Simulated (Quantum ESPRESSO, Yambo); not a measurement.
Two runs on PtS2 (1T monolayer).

The cell holds 3 atoms: 1 Pt and 2 S. Cell: a = 3.574 Å, b = 3.574 Å, c = 15.000 Å, α = 90.0°, β = 90.0°, γ = 120.0°. Vacuum lies along c.

```xyz
3
Lattice="3.5735 0.0000 0.0000 -1.7868 3.0948 0.0000 0.0000 0.0000 15.0000" Properties=species:S:1:pos:R:3
Pt    0.0000    0.0000    7.5000
S     0.0000    2.0632    8.7279
S     1.7868    1.0316    6.2721
```

The structure was relaxed with PBE. The runs that relaxed it are not among those shown. Spin-orbit coupling is left out unless a run names it.

The first (Yambo, G0W0 on PBE, norm-conserving files, 6×6×1 mesh, 117 bands, screening to 129.3 eV, Godby-Needs plasmon pole) moved the gap on the mesh from 2.04 eV to 3.28 eV.

**Question.** What gap does the second give (Yambo, one-shot Hartree-Fock on PBE, norm-conserving files, 6×6×1 mesh, 117 bands, static)?

7.79 eV, that is +4.51 eV from the first. Without screening, exchange opens the gap far too much.

A denser mesh or path gives a starting gap of 1.77 eV: the GW mesh misses a band edge, so its gaps are not the fundamental one.

The runs have no spin polarisation. For a closed low-spin shell that is the natural state; where a d or f shell is open it is a constraint, and the gap is then not the crystal's own.

Measured cost of this study's runs, whether or not they are used above (PtS2, 3 atoms, cutoff 76 Ry), all on 4 MPI ranks of Arm Neoverse N1, shared host:

| program | run | level | k-mesh | bands | screening cutoff | frequencies | wall time |
| --- | --- | --- | --- | --- | --- | --- | --- |
| Quantum ESPRESSO's pw.x | SCF | PBE | 12×12×1 | – | – | – | 41 s |
| Quantum ESPRESSO's pw.x | states at fixed density | PBE | 6×6×1 | 235 | – | – | 1.9 min |

Each time is that of one step. Some steps read the files of earlier runs, which need not all be listed here.

[Paths, hosts, dates, memory and timing lines, banners, echoed tables and standing remarks are left out of the program output.]

[Logs are printed without paths, hosts, clocks, repeated set-up lines and the standing remarks that a program may print on its own settings, such as how far it seeks lower states.]

[Runs of the session that timed out or met a known fault of the program may be left out.]

[Hosts, paths, dates, database ids (printed as entryN), source tags and the programs' standing remarks are cut or masked in the printed files.]

[This study's Quantum ESPRESSO runs used version 7.5.]
